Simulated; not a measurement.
# Gap series from Pb(111) / 4.0 Å vacuum / Pb(111), part 2 of 2

Aim: how fast does the conductance fall with the vacuum gap, starting from Pb(111) / 4.0 Å vacuum / Pb(111)?

unnamed code; plane-wave DFT, PBE, PAW files; density and current solved under bias between two reservoirs (Landauer), atoms on ideal sites; PAW set soft_1.

So far. Step 2 (Gap of 4.0 Å): I/V at 0.4 V is 0.6091 G0 per cell.

**3. The sweep at 5.5 Å, gap 5.5 A, plane to plane**

The electrodes are moved to 5.5 Å; the physical settings stay.

The cell differs from the one that the last finished run ended in (c 69.450 → 70.950 Å).

input.yaml

```yaml
crystal:
  lattice:
    - [3.5007442523, 0.0, 0.0]
    - [-1.7503721261, 3.0317334546, 0.0]
    - [0.0, 0.0, 70.9502228287]
  atoms:
    - { symbol: Pb, position: [0.0, 0.0, 0.098660719] }
    - { symbol: Pb, position: [0.3333333333, 0.6666666667, 0.1389473538] }
    - { symbol: Pb, position: [0.6666666667, 0.3333333333, 0.1792339885] }
    - { symbol: Pb, position: [0.0, 0.0, 0.2195206233] }
    - { symbol: Pb, position: [0.3333333333, 0.6666666667, 0.259807258] }
    - { symbol: Pb, position: [0.6666666667, 0.3333333333, 0.3000938928] }
    - { symbol: Pb, position: [0.0, 0.0, 0.3403805276] }
    - { symbol: Pb, position: [0.3333333333, 0.6666666667, 0.3806671623] }
    - { symbol: Pb, position: [0.6666666667, 0.3333333333, 0.4209537971] }
    - { symbol: Pb, position: [0.0, 0.0, 0.4612404318] }
    - { symbol: Pb, position: [0.6666666667, 0.3333333333, 0.5387595682] }
    - { symbol: Pb, position: [0.0, 0.0, 0.5790462029] }
    - { symbol: Pb, position: [0.3333333333, 0.6666666667, 0.6193328377] }
    - { symbol: Pb, position: [0.6666666667, 0.3333333333, 0.6596194724] }
    - { symbol: Pb, position: [0.0, 0.0, 0.6999061072] }
    - { symbol: Pb, position: [0.3333333333, 0.6666666667, 0.740192742] }
    - { symbol: Pb, position: [0.6666666667, 0.3333333333, 0.7804793767] }
    - { symbol: Pb, position: [0.0, 0.0, 0.8207660115] }
    - { symbol: Pb, position: [0.3333333333, 0.6666666667, 0.8610526462] }
    - { symbol: Pb, position: [0.6666666667, 0.3333333333, 0.901339281] }
kpoints:
  mp_grid: { grid: [6, 6, 1] }
hamiltonian:
  xc: pbe
  pseudopotentials: { kind: paw, paw: { folder: soft_1 } }
scf:
  occupations: { method: fermi_dirac, width: 0.1 }
  max_iter: 80
output:
  current_voltage:
    leads: [[4, 5], [14, 15]]
    bias: [0.4, 0.8]
    kmesh: [14, 14]
    de: 0.036
    electrode_ends: [9, 10]
  write_potential: true
  write_density: true
  volumetric_format: npy
```

Started as:

```bash
> dft run input.yaml --threads 4 --pin off --max-ram 15360MiB --backend cpu --events-out ev --progress --plain --runs-dir out
```

Numbers of over 12 decimals in the logs are rounded to 6 here.

Output:

```text
[...]
Crystal: 20 atoms, lattice volume = 753.018 Å³
Basis set: ecut = 420 eV, 14667 PW (Γ)
Bands: 168, of which v1, the nominal top of the filled ones, is band 140 counted from 1 (139 counted from 0)
Symmetry: 12 space group operations
[...]
k-points: 7 of 36
[...]
SCF iter   9: F=-238175.382532 eV  HF=-238175.382532 eV  |F-HF|=1.95e-9  |Δ(HF+E_count)|=   1.82e-8  Δρ=4.61e-7  dr2=3.75e-9  ethr=3.57e-11  ⟨swp⟩=3.1  Hψ=2726  notcnv=0
SCF 1 converged in 9 iterations: F = -238175.382532 eV  dr2 = 3.75e-9
[...]
bias +0 V, iteration  1: dr2 6.36e-2 eV, mean Fermi level 8.3465 eV
bias +0 V, iteration  2: dr2 2.56e-3 eV, mean Fermi level 8.3469 eV
bias +0 V, iteration  3: dr2 5.29e-5 eV, mean Fermi level 8.3470 eV
bias +0 V, iteration  4: dr2 6.07e-6 eV, mean Fermi level 8.3471 eV
bias +0 V, iteration  5: dr2 3.20e-7 eV, mean Fermi level 8.3471 eV
bias +0 V, iteration  6: dr2 5.20e-8 eV, mean Fermi level 8.3471 eV
bias +0.4 V, iteration  1: dr2 1.07e2 eV, mean Fermi level 8.3407 eV
bias +0.4 V, iteration  2: dr2 7.32e0 eV, mean Fermi level 8.3506 eV
bias +0.4 V, iteration  3: dr2 5.50e-3 eV, mean Fermi level 8.3469 eV
bias +0.4 V, iteration  4: dr2 4.49e-5 eV, mean Fermi level 8.3470 eV
bias +0.4 V, iteration  5: dr2 1.14e-5 eV, mean Fermi level 8.3469 eV
bias +0.4 V, iteration  6: dr2 8.43e-6 eV, mean Fermi level 8.3469 eV
bias +0.4 V, iteration  7: dr2 4.05e-7 eV, mean Fermi level 8.3469 eV
bias +0.4 V, iteration  8: dr2 2.61e-8 eV, mean Fermi level 8.3469 eV
bias +0.8 V, iteration  1: dr2 7.40e-4 eV, mean Fermi level 8.3470 eV
bias +0.8 V, iteration  2: dr2 2.31e-5 eV, mean Fermi level 8.3472 eV
bias +0.8 V, iteration  3: dr2 2.55e-6 eV, mean Fermi level 8.3472 eV
bias +0.8 V, iteration  4: dr2 2.22e-7 eV, mean Fermi level 8.3472 eV
bias +0.8 V, iteration  5: dr2 1.36e-8 eV, mean Fermi level 8.3472 eV
transmission: 82 of 792 steps passed
transmission: 164 of 792 steps passed
[...]
transmission: 792 of 792 steps passed
[...]
SCF converged after 9 iterations
Free energy (F): -238175.382532 eV
[...]
Internal energy: -238174.933674 eV  (E = F + TS)
E sigma→0 (E₀):  -238175.158103 eV
Entropy (-TS):   -0.448858 eV (-22.443 meV/atom)
Fermi energy:    8.341100 eV
[...]
--- Band table (eV; the first three rows and the last of 7) ---
  k-point 0: bands = [... 136 lower, 11.9500, 12.5100, 12.8514, 13.6074, 13.7081, 13.8577, 13.8577, 13.8578, ... 24 higher]
  k-point 1: bands = [... 136 lower, 10.5078, 10.5218, 10.7458, 10.7696, 10.8898, 10.9919, 11.1744, 11.2415, ... 24 higher]
  k-point 2: bands = [... 136 lower, 7.6031, 7.6527, 7.8393, 7.8495, 8.3543, 8.4031, 8.4137, 8.4339, ... 24 higher]
  k-point 6: bands = [... 136 lower, 6.2755, 6.2755, 6.6929, 6.6948, 6.6948, 6.6960, 6.9565, 6.9565, ... 24 higher]
--- Current–voltage curve ---
[...]
electrodes : end at 32.73 and 38.23 Å
  density    : 213 bands, filled at a thermal energy of 1.000e-1 eV; current at 300 K
[...]
At 0 V the conductance is 5.9896e-6 S, 5.6434e13 S/m².
```

The job ended after 5.1 min (4 threads of Arm Neoverse V1, shared host; peak memory 3.9 GiB; 19 min of CPU time).

Numbers from this step:

* free energy: -238175.3825 eV
* energy at zero smearing: -238175.1581 eV
* Fermi energy: 8.341 eV
* conductance at 0 V: 5.64e13 S/m²
* conductance at 0 V per cell: 0.07730 G₀
* current at 0.4 V: 2.40e-6 A
* voltage drop at 0.4 V: 0.3850 V
* current at 0.8 V: 4.74e-6 A
* voltage drop at 0.8 V: 0.7685 V
* I/V at the lowest positive bias, per cell: 0.07740 G₀

Cell area 10.613 Å². The current through one cell, I by bias:

| bias (V) | current through one cell, I (μA) |
| --- | --- |
| 0.000 | 0 |
| 0.400 | 2.40 |
| 0.800 | 4.74 |

Curves for up to five of the biases; the window between the two Fermi levels is ±V/2. Table of transmission per spin, zone mean by energy, zero at the mean Fermi level; read off at these points:

| energy (eV) | 0 V | 0.4 V | 0.8 V |
| --- | --- | --- | --- |
| -0.684 | - | - | 0.0554 |
| -0.612 | - | - | 0.0571 |
| -0.540 | - | - | 0.0583 |
| -0.504 | - | - | 0.0587 |
| -0.432 | - | 0.0618 | 0.0597 |
| -0.360 | - | 0.0640 | 0.0617 |
| -0.288 | 0.0679 | 0.0660 | 0.0640 |
| -0.216 | 0.0700 | 0.0684 | 0.0673 |
| -0.180 | 0.0711 | 0.0699 | 0.0690 |
| -0.108 | 0.0730 | 0.0730 | 0.0724 |
| -0.036 | 0.0755 | 0.0758 | 0.0750 |
| 0.000 | 0.0773 | 0.0774 | 0.0762 |
| 0.036 | 0.0790 | 0.0792 | 0.0775 |
| 0.108 | 0.0831 | 0.0821 | 0.0800 |
| 0.180 | 0.0879 | 0.0846 | 0.0830 |
| 0.216 | 0.0908 | 0.0861 | 0.0845 |
| 0.288 | 0.0964 | 0.0895 | 0.0887 |
| 0.360 | - | 0.0928 | 0.0932 |
| 0.432 | - | 0.0979 | 0.0978 |
| 0.504 | - | - | 0.102 |
| 0.540 | - | - | 0.105 |
| 0.612 | - | - | 0.112 |
| 0.684 | - | - | 0.120 |

The open channels of the leads at 0 V, zone mean by energy, zero at the Fermi level:

| energy (eV) | channels left | channels right |
| --- | --- | --- |
| -0.288 | 1.17 | 1.17 |
| -0.252 | 1.17 | 1.17 |
| -0.216 | 1.23 | 1.23 |
| -0.180 | 1.23 | 1.23 |
| -0.144 | 1.23 | 1.23 |
| -0.108 | 1.23 | 1.23 |
| -0.072 | 1.23 | 1.23 |
| -0.036 | 1.29 | 1.29 |
| 0.000 | 1.29 | 1.29 |
| 0.036 | 1.29 | 1.29 |
| 0.072 | 1.35 | 1.35 |
| 0.108 | 1.26 | 1.26 |
| 0.144 | 1.26 | 1.26 |
| 0.180 | 1.26 | 1.26 |
| 0.216 | 1.35 | 1.35 |
| 0.252 | 1.35 | 1.35 |
| 0.288 | 1.35 | 1.35 |

The Hartree potential energy less that at 0 V, planar mean by z:

| z (Å) | 0.4 V (eV) | 0.8 V (eV) |
| --- | --- | --- |
| 0.0 | -0.00241 | -0.0061 |
| 2.5 | 0.0958 | 0.190 |
| 5.0 | 0.186 | 0.370 |
| 7.5 | 0.201 | 0.402 |
| 10.0 | 0.200 | 0.399 |
| 12.5 | 0.200 | 0.400 |
| 15.0 | 0.198 | 0.397 |
| 17.5 | 0.196 | 0.391 |
| 20.0 | 0.195 | 0.389 |
| 22.5 | 0.192 | 0.384 |
| 25.0 | 0.192 | 0.383 |
| 27.5 | 0.191 | 0.383 |
| 30.0 | 0.187 | 0.376 |
| 32.5 | 0.196 | 0.391 |
| 35.0 | 0.0724 | 0.149 |
| 37.5 | -0.193 | -0.384 |
| 40.0 | -0.191 | -0.382 |
| 42.5 | -0.189 | -0.378 |
| 45.0 | -0.191 | -0.381 |
| 47.5 | -0.192 | -0.383 |
| 50.0 | -0.192 | -0.384 |
| 52.5 | -0.196 | -0.392 |
| 55.0 | -0.198 | -0.395 |
| 57.5 | -0.201 | -0.402 |
| 60.0 | -0.201 | -0.401 |
| 62.5 | -0.200 | -0.398 |
| 65.0 | -0.198 | -0.399 |
| 67.5 | -0.136 | -0.273 |
| 70.0 | -0.0397 | -0.0807 |

I/V at 0.4 V is 0.07740 G0 per cell, against 0.6091 at 4 Å.

By hand for the two widest gaps: β = ln(0.609/0.0774) / (5.5 − 4) Å = 1.38 Å⁻¹, and ħ²β²/8m = 0.9525 eV Å² × β² = 1.80 eV.

**4. Differences of the sweep at 4.0 Å**

This step: plane-wave DFT, PBE, PAW files; density and current solved under bias between two reservoirs (Landauer), differences of the sweep; PAW set soft_1.

Table of dI/dV by differences by bias:

| bias (V) | dI/dV by differences (G0 a cell) |
| --- | --- |
| 0.200 | 0.609 |
| 0.600 | 0.562 |

**5. Differences of the sweep at 5.5 Å**

The dI/dV by differences by bias:

| bias (V) | dI/dV by differences (G0 a cell) |
| --- | --- |
| 0.200 | 0.0774 |
| 0.600 | 0.0755 |

**6. Fit against the gap**

This step: plane-wave DFT, PBE, PAW files; density and current solved under bias between two reservoirs (Landauer), atoms on ideal sites; fit of ln against the gap; PAW set soft_1.

Table of conductance at 0 V by gap:

| gap (Å) | conductance at 0 V (S/m²) |
| --- | --- |
| 4.000 | 4.6e14 |
| 5.500 | 5.6e13 |

The current at 0.8 V by gap:

| gap (Å) | current at 0.8 V (μA) |
| --- | --- |
| 4.000 | 36.3 |
| 5.500 | 4.74 |

**7. Outcome**

| Property | Result |
| --- | --- |
| I/V at 0.4 V, gap 4 Å | 0.6091 G0 per cell |
| I/V at 0.4 V, gap 5.5 Å | 0.07740 G0 per cell |
| decay constant β between the two widest gaps | 1.38 Å⁻¹ |
| apparent barrier ħ²β²/8m from the widest gaps | 1.80 eV |

Between the two widest gaps the current (at 0.4 V) falls by a factor of 4.0 per ångström (β = 1.4 Å⁻¹), an apparent barrier of 1.8 eV. The gaps are counted from plane to plane of nuclei. That is far under a work function; overlap of the surface potentials can't be assumed to explain it, and resonant states of the two faces may carry the current. At 0.8 V the share of the bias that falls between the cuts in the two leads rises from 69 % at 4 Å to 96.1 % at 5.5 Å. On every other k-point the current at 5.5 Å differs by up to 6.8 % (at 0.4 V), a sign, though no proof, that the mesh serves. Spin-orbit coupling is left out, which matters for Pb.

[Logs are printed without paths, hosts, clocks, repeated set-up lines and the standing remarks that a program may print on its own settings, such as how far it seeks lower states.]

[Hosts, paths, dates, database ids (printed as entryN), source tags and the programs' standing remarks are cut or masked in the printed files.]
